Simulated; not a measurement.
# Stack of 2H-WSSe under blue phosphorene, shifted by two thirds of the diagonal in a perpendicular field, part 2 of 2

What dipole does a perpendicular field induce in the stack of 2H-WSSe under blue phosphorene, shifted by two thirds of the diagonal, and does the gap follow? A positive field points along +c.

Plane-wave DFT, PBE-D3(BJ), built-in PAW.

So far. Step 2 (Relaxing the slab): The lattice constant a goes from 3.265 to 3.230 Å.

## (3) Single point, field 0, start network

A sawtooth potential applies the field, turning back in the middle of the vacuum. With the dipole correction the typed value is the field outside the slab. The induced dipole is small, so the SCF threshold is tight.

The cell differs from the one that the last finished run ended in (c 46.845 → 26.151 Å).

input.yaml

```yaml
crystal:
  lattice:
    - [3.2298941031, 0.0, 0.0]
    - [-1.6149470515, 2.7971703448, 0.0]
    - [0.0, 0.0, 26.1513851435]
  atoms:
    - { symbol: Se, position: [0.3333333333, 0.6666666667, 0.3441500307] }
    - { symbol: W, position: [0.0, 0.0, 0.4097398397] }
    - { symbol: S, position: [0.3333333333, 0.6666666667, 0.4685487021] }
    - { symbol: P, position: [0.3333333333, 0.6666666667, 0.6080288797] }
    - { symbol: P, position: [0.0, 0.0, 0.6558499693] }
kpoints:
  mp_grid: { grid: [18, 18, 1] }
  band_path:
    path: [[0, 0, 0], [0.5, 0, 0], [0.33333333, 0.33333333, 0], [0, 0, 0]]
    npoints: 16
hamiltonian:
  xc: pbe
  dispersion: d3bj
scf:
  occupations: { method: fermi_dirac, width: 0.02585 }
  convergence: { dr2_threshold: 1.0e-10 }
efield:
  axis: 3
  dipole_correction: true
  ramp_position: 0.97
  ramp_width: 0.06
  amplitude: 0
output:
  dos: { projected: true, e_range: [-6, 5] }
  write_potential: true
  write_density: true
  volumetric_format: npy
  elf: true
```

Launch:

```bash
dft run input.yaml --threads 2 --pin off --max-ram 3072MiB --backend cpu --events-out ev --progress --plain --runs-dir out
```

Numbers of over 12 decimals in the logs are rounded to 6 here.

Log:

```text
[...]
Crystal: 5 atoms, lattice volume = 236.266 Å³
Basis set: ecut = 420 eV, 4695 PW (Γ)
Bands: 28, of which v1, the nominal top of the filled ones, is band 23 counted from 1 (22 counted from 0)
Symmetry: 6 space group operations
[...]
k-points: 37 of 324 (time reversal used)
[...]
SCF iter   1: F=—  HF=-18270.891444 eV  |F-HF|=—  |Δ(HF+E_count)|=         —  Δρ=3.33e-3  dr2=1.68e-1  ethr=1.77e-3  p=-0.060 e·Å  D=-4.61e-2 V/Å  ΔV_dip=1.21 eV  dr2_dipole=2.97e-2  V_vac-E_F(+/−)=5.05/3.85 eV  ⟨swp⟩=10.2  Hψ=6010  notcnv=0
efield: sawtooth ramp at fractional position 0.9700 (set: `efield.ramp_position`, or a place that a band, a saddle search or an elastic batch's reference lends), width 0.0600; the density the first Hamiltonian is built on has a dipole p = -0.060 e·Å; the dipole correction subtracts the counter field D = -4.61e-2 V/Å, which shifts the + side's vacuum level by +1.21 eV against the − side's; the planar-averaged density in the ramp window peaks in size at 2.9e-5 e/Å³
[...]
SCF iter   2: F=—  HF=-18271.204538 eV  |F-HF|=—  |Δ(HF+E_count)|=   3.13e-1  Δρ=9.86e-3  dr2=3.06e0  ethr=3.66e-4  p=0.079 e·Å  D=6.05e-2 V/Å  ΔV_dip=-1.58 eV  dr2_dipole=6.07e-1  V_vac-E_F(+/−)=4.44/6.03 eV  ⟨swp⟩=4.4  Hψ=2387  notcnv=0  defer=36  recentre
[...]
SCF iter  14: F=-18270.879107 eV  HF=-18270.879107 eV  |F-HF|=8.00e-11  |Δ(HF+E_count)|=  8.00e-11  Δρ=8.42e-8  dr2=2.06e-11  ethr=1.00e-12  p=-0.033 e·Å  D=-2.56e-2 V/Å  ΔV_dip=0.67 eV  dr2_dipole=2.72e-12  V_vac-E_F(+/−)=4.92/4.25 eV  ⟨swp⟩=9.4  Hψ=2895  notcnv=0
SCF 1 converged in 14 iterations: F = -18270.879107 eV  dr2 = 2.06e-11
[...]
NSCF: frozen V_eff on 49 k-points
efield: sawtooth ramp at fractional position 0.9700 (kept from the solve that this one continues, or follows in the run), width 0.0600; the density the first Hamiltonian is built on has a dipole p = -0.033 e·Å; the dipole correction subtracts the counter field D = -2.56e-2 V/Å, which shifts the + side's vacuum level by +0.67 eV against the − side's; the planar-averaged density in the ramp window peaks in size at 8.4e-6 e/Å³
WARN: The output density's exchange-correlation potential varies sharply where the density is thin. Do not read a vacuum level from v_tot or v_xc, or from such a field of the output density. On a cell that repeats whose density bears no net charge and no dipole along the vacuum's axis use v_es (v_loc + v_h of the components); under efield.dipole_correction with no amplitude use v_es + v_field, which holds any externa [...]
SCF converged after 14 iterations
Free energy (F): -18270.879107 eV
[...]
Internal energy: -18270.879107 eV  (E = F + TS)
E sigma→0 (E₀):  -18270.879107 eV
Fermi energy:    1.524081 eV
Dipole field:    D = -0.025641 V/Å  (p = -0.033479 e·Å, saw-weighted, corrected)
Work function:   Φ+ = 4.9204 eV   Φ− = 4.2499 eV
Levels:          The Fermi level and band energies are counted from a zero that moves with the ramp; work functions are not
[...]
--- Band table (eV; the first three rows and the last of 37) ---
  k-point 0: bands = [... 19 lower, -0.3132, 0.3318, 0.3318, 0.8290, 3.6811, 3.6811, 3.9294, 3.9294, ... 1 higher]
  k-point 1: bands = [... 19 lower, -0.2755, -0.1212, 0.2067, 0.8119, 3.6124, 3.7229, 3.7375, 3.9066, ... 1 higher]
  k-point 2: bands = [... 19 lower, -0.6128, -0.1955, -0.1074, 0.7342, 3.2908, 3.5301, 3.6715, 3.8548, ... 1 higher]
  k-point 36: bands = [... 19 lower, -1.8191, -1.4846, -1.2968, 0.7270, 2.3125, 2.5035, 3.8147, 4.5069, ... 1 higher]
```

It took 69 s on 2 threads of Intel Xeon at 2.50GHz (Skylake/Cascade Lake), shared host; peak memory 0.64 GiB.

Numbers from this step:

- gap on the k-mesh: 1.407 eV
- dipole along the normal: -0.03348 e·Å
- gap along the path: 1.399 eV
- smallest direct gap along the path: 1.586 eV
- step between the vacuum levels: 0.6705 eV
- ionisation energy, upper face: 5.616 eV
- electron affinity, upper face: 4.217 eV
- ionisation energy, lower face: 4.945 eV
- gap, the smaller of path and mesh: 1.399 eV

Running mean over a fixed 2.8 Å (it still follows the layers) of the planar mean; the ramp of the sawtooth is left out. The electron's electrostatic potential energy less the Fermi level by z:

```tsv
z (Å)	electron's electrostatic potential energy less the Fermi level (eV)
4	4.25
5	4.25
6	4.20
7	3.18
8	-0.350
9	-4.87
10	-10.2
11	-11.0
12	-7.82
13	-1.49
14	1.82
15	-2.45
16	-8.27
17	-8.53
18	-2.64
19	3.31
20	4.82
21	4.91
22	4.92
23	4.92
```

The density of states has structure finer than the step of the table below, so its rows give means over 0.25 eV, whole bins alone (the curve runs from -6 to 2.22 eV). Peaks (eV: height): -5.310: 6.22, -4.980: 8.30, -4.130: 9.12, -3.020: 7.41, -2.360: 5.47, -1.640: 12.1, 1.770: 8.79.

Density of states against energy, zero at the Fermi level of the run, which the smearing sets inside the gap; means over each step:

```tsv
energy (eV)	density of states (states/eV a cell)
-5.75	1.45
-5.50	2.56
-5.25	4.29
-5.00	5.55
-4.75	2.15
-4.50	2.52
-4.25	4.49
-4.00	4.56
-3.75	3.11
-3.50	3.46
-3.25	2.23
-3.00	4.04
-2.75	3.94
-2.50	4.38
-2.25	4.00
-2.00	2.74
-1.75	4.01
-1.50	3.15
-1.25	3.59
-1.00	1.66
-0.75	0.702
-0.50	0
-0.25	0
0.00	0
0.25	0
0.50	0
0.75	0.459
1.00	2.39
1.25	3.48
1.50	3.62
1.75	5.89
2.00	4.97
```

Projected DOS per atom over height of the atomic layer and energy from the Fermi level. Layers: Se W S P P from below.

Ten even steps from '0' (0.00 states/eV) to '9' (2.42 states/eV), each cell a mean:
```
19311
29122
26111
02022
00000
00000
00000
00000
02100
14122
15133
32122
53232
63411
22211
23222
24422
33411
11122
44522
22232
21200
```
Columns: height of the atomic layer (Å) from 9 to 17.2 (not evenly spaced); rows upwards: energy from the Fermi level (eV) from -5.96 to 2.23.

The electronic bands at the labelled points (eV, zero at the Fermi level of the run, which the smearing sets inside the gap):

```tsv
point	band 20	band 21	band 22	band 23	band 24	band 25	band 26	band 27
Γ	-1.84	-1.19	-1.19	-0.70	2.16	2.16	2.41	2.41
halfway	-2.57	-2.36	-1.73	-1.19	1.06	1.31	1.74	2.34
M	-3.05	-2.62	-1.78	-1.70	0.83	1.91	2.13	2.23
halfway	-3.49	-3.02	-2.53	-1.15	1.58	1.66	2.50	2.83
K	-3.34	-3.01	-2.82	-0.80	0.79	0.98	2.29	2.98
halfway	-2.86	-2.26	-1.60	-1.17	1.02	1.82	2.05	2.48
Γ	-1.84	-1.19	-1.19	-0.70	2.16	2.16	2.41	2.41
```

Electrostatic potential energy in the ca plane at fractional y = 0.667, with atoms of Se and S and P within 0.2 Å of it. With pseudopotentials it is smooth inside the atoms' cores, unlike the true potential.

Values in eV, 5 rows by 16 columns, each cell a mean:
```
  6   6   4   1 -13  -7   3   6   6   3  -1  -6   4   6   6   6
  6   5  -1  -4  -7  -4  -2   5   5  -1  -4  -2   5   6   6   6
  6   5 -12 -15  -1 -11 -31   0   5 -22 -26   2   5   6   6   6
  6   4 -12 -13  -1 -14 -33  -2   4 -27 -30   2   5   6   6   6
  6   5  -6 -10  -4  -5 -12   4   5  -8 -11   0   5   6   6   6
```
Columns run along c (16.0 Å, from fractional 0.23 to 0.84 of the cell; values clipped at the 3rd and 97th percentile), rows up along a (3.2 Å). Atoms in or near the plane, at fractional coordinates: Se at (0.34, 0.33), S at (0.47, 0.33), P at (0.61, 0.33).

Valence density in the ca plane at fractional y = 0.667, with atoms of Se and S and P within 0.2 Å of it. It is the smooth field of the valence electrons, not physical close to the nuclei.

Values in e/Å³, 5 rows by 16 columns, each cell a mean:
```
 0  0  0  0  0  0  0  0  0  1  0  0  0  0  0  0
 0  0  0  0  0  0  0  0  0  0  0  0  0  0  0  0
 0  0  0  0  0  0  1  7  0  1  1  1  0  0  1  0
 0  0  0  0  0  0  2 15  0  1  1  1  0  1  0  0
 0  0  0  0  0  0  0  1  0  0  1  0  0  0  1  0
```
Columns run along c (16.0 Å, from fractional 0.07 to 0.68 of the cell), rows up along a (3.2 Å). Atoms in or near the plane, at fractional coordinates: Se at (0.34, 0.33), S at (0.47, 0.33), P at (0.61, 0.33).

ELF in the ca plane at fractional y = 0.667, with atoms of Se and S and P within 0.2 Å of it. It is the smooth field of the valence electrons, not physical close to the nuclei.

Ten even steps from '0' (0.00) to '9' (0.97), each cell a mean:
```
00000000000000000123332232123321000012345667
00000000000000000112321233122210000011235667
00000000000000024566664222357765200356667766
00000000000001357887776322587788611699767753
00000000000002578984356423662389812899203531
00000000000002579984256423661289812899103531
00000000000001368887676423687799611799657643
00000000000000125677775222367776300477777765
```
Columns run along c (16.0 Å, from fractional 0.07 to 0.68 of the cell), rows up along a (3.2 Å). Atoms in or near the plane, at fractional coordinates: Se at (0.34, 0.33), S at (0.47, 0.33), P at (0.61, 0.33).

The gap is 1.40 eV, with the valence edge 5.62 eV and the conduction edge 4.22 eV under the upper vacuum level. Spin-orbit coupling, left out in this run, matters for the bands of elements this heavy.

## (4) Atoms held, field 0.1 V/Å

Changes to input.yaml since step 3:

```diff
@@ -25,7 +25,6 @@
   dipole_correction: true
-  ramp_position: 0.97
-  ramp_width: 0.06
-  amplitude: 0
+  ramp_position: 0.953
+  ramp_width: 0.0891
+  amplitude: 0.1
 output:
-  dos: { projected: true, e_range: [-6, 5] }
   write_potential: true
@@ -33,2 +32 @@
   volumetric_format: npy
-  elf: true
```

Log:

```text
[...]
Crystal: 5 atoms, lattice volume = 236.266 Å³
Basis set: ecut = 420 eV, 4695 PW (Γ)
Bands: 28, of which v1, the nominal top of the filled ones, is band 23 counted from 1 (22 counted from 0)
Symmetry: 6 space group operations
[...]
k-points: 37 of 324 (time reversal used)
[...]
k-point 0: bands = [... 19 lower, -0.2669, 0.4089, 0.4089, 0.8087, 3.6352, 3.6352, 3.8757, 3.8757, ... 1 higher]
  k-point 1: bands = [... 19 lower, -0.2353, -0.0441, 0.2837, 0.7925, 3.5655, 3.6684, 3.6926, 3.8518, ... 1 higher]
  k-point 2: bands = [... 19 lower, -0.6556, -0.1603, -0.0303, 0.7182, 3.2330, 3.4880, 3.6228, 3.9300, ... 1 higher]
  k-point 36: bands = [... 19 lower, -1.8352, -1.4018, -1.2605, 0.6766, 2.3884, 2.4539, 3.7659, 4.4586, ... 1 higher]
[key lines of the parts left out:]
SCF converged after 15 iterations
Free energy (F): -18270.878076 eV
Fermi energy:    1.551521 eV
Dipole field:    D = 0.009860 V/Å  (p = 0.012874 e·Å, saw-weighted, corrected)
```

It took 70 s on 2 threads; peak memory 0.62 GiB; 1.9 min of CPU time.

The dipole is 0.0129 e·Å, 0.0464 e·Å from its value without field, and the gap 1.493 eV.

## (5) Atoms held, field -0.1 V/Å

Changes to input.yaml since step 4:

```diff
@@ -27,3 +27,3 @@
   ramp_width: 0.0891
-  amplitude: 0.1
+  amplitude: -0.1
 output:
```

Log:

```text
[...]
Crystal: 5 atoms, lattice volume = 236.266 Å³
Basis set: ecut = 420 eV, 4695 PW (Γ)
Bands: 28, of which v1, the nominal top of the filled ones, is band 23 counted from 1 (22 counted from 0)
Symmetry: 6 space group operations
[...]
k-points: 37 of 324 (time reversal used)
[...]
k-point 0: bands = [... 19 lower, -0.3596, 0.2562, 0.2562, 0.8560, 3.7300, 3.7300, 3.9864, 3.9864, ... 1 higher]
  k-point 1: bands = [... 19 lower, -0.3085, -0.1968, 0.1310, 0.8382, 3.6618, 3.7806, 3.7855, 3.9647, ... 1 higher]
  k-point 2: bands = [... 19 lower, -0.5739, -0.2261, -0.1830, 0.7581, 3.3508, 3.5733, 3.7232, 3.7834, ... 1 higher]
  k-point 36: bands = [... 19 lower, -1.8122, -1.5659, -1.3187, 0.7805, 2.2378, 2.5563, 3.8669, 4.5574, ... 1 higher]
[key lines of the parts left out:]
SCF converged after 16 iterations
Free energy (F): -18270.884769 eV
Fermi energy:    1.500584 eV
Dipole field:    D = -0.061080 V/Å  (p = -0.079752 e·Å, saw-weighted, corrected)
```

It took 68 s on 2 threads; peak memory 0.62 GiB; 1.8 min of CPU time.

The dipole is -0.0798 e·Å, -0.0463 e·Å from its value without field, and the gap 1.298 eV.

## (6) Response, atoms held

This step: plane-wave DFT, PBE-D3(BJ), built-in PAW; response to a field along the normal, atoms held.

The dipoles give the slope, and the difference of two potentials shows where the field is screened.

Numbers from this step:

```yaml
equivalent_conductor_thickness_p_eps_0ae: 9.276 Å
distance_between_the_outer_atoms: 8.151 Å
```

Table of dipole of the cell by applied field:

```tsv
applied field (V/Å)	dipole of the cell (e·Å)
-0.1000	-0.0798
0.0000	-0.0335
0.1000	0.0129
```

Local field over the applied field, running mean. From the potentials at -0.1 and 0.1 V/Å; running mean over 2.8 Å. Local field over applied field against z:

```tsv
z (Å)	local field over applied field
5	0.994
6	0.952
7	0.764
8	0.448
9	0.159
10	0.0481
11	0.0451
12	0.123
13	0.313
14	0.401
15	0.297
16	0.102
17	0.108
18	0.368
19	0.693
20	0.923
21	0.988
22	0.999
```

Electrons, planar mean, per unit field. The induced electron density by z:

z (Å), induced electron density (e/Å³ per V/Å) and a bar from the least value:
```
        5    0.00002 ##############
        6    0.00019 ###############
        7    0.00127 ####################
        8    0.00356 ##############################
        9    0.00083 ##################
       10   -0.00085 ##########
       11    0.00043 ################
       12   -0.00072 ###########
       13   -0.00281 #
       14    0.00017 ###############
       15    0.00272 ##########################
       16    0.00079 #################
       17   -0.00094 ##########
       18   -0.00307 
       19   -0.00182 ######
       20   -0.00033 ############
       21   -0.00004 ##############
       22   -0.00001 ##############
```

The smaller of the gaps on the path and on the k-mesh, counted as 0 under 0.03 eV. Gap against applied field:

```tsv
applied field (V/Å)	gap (eV)
-0.1000	1.30
0.0000	1.40
0.1000	1.49
```

By hand: between -0.1 and 0.1 V/Å the dipole changes by 0.09263 e·Å, a slope of 0.4631 e·Å²/V. A perfect conductor of thickness t has p = ε₀AEt, so t = 180.95 × 0.4631 / 9.035 = 9.28 Å (e/ε₀ = 180.95 V·Å, A in Å²).

The induced dipole is that of a conductor 9.28 Å thick.

## (7) Outcome

```yaml
gap_without_field: 1.40 eV
ionisation_energy_upper_face: 5.62 eV
electron_affinity_upper_face: 4.22 eV
step_between_the_vacuum_levels: 0.671 eV
equivalent_conductor_thickness_atoms_held: 9.28 Å
```

The induced dipole equals that of a perfect conductor 9.28 Å thick, while the outer atoms lie 8.15 Å apart; an out-of-plane ε follows only once a thickness t is chosen, by 1 − 1/ε = 9.28 Å / t. The two faces differ: the vacuum level above lies 0.67 eV higher than the one below. The gap goes from 1.40 eV to 1.30 eV at -0.1 V/Å. With the field reversed the gap is 1.49 eV at 0.1 V/Å. Semilocal functionals give gaps that are too small, and excitons are not included. Spin-orbit coupling is left out, which matters for the bands of elements this heavy.

[Logs are printed without paths, hosts, clocks, repeated set-up lines and the standing remarks that a program may print on its own settings, such as how far it seeks lower states.]

[Hosts, paths, dates, database ids (printed as entryN), source tags and the programs' standing remarks are cut or masked in the printed files.]

[Maps of the electrostatic potential energy from the program leave out the sawtooth potential of an applied field or a dipole correction, so their vacuum need not be flat; planar profiles and work functions include it.]

[The density of states shown here was stored with 400 of the rows of the run's finer table, so its peaks can read low, often by over a quarter, or be missed, and its means over a window can be off by a tenth or more.]
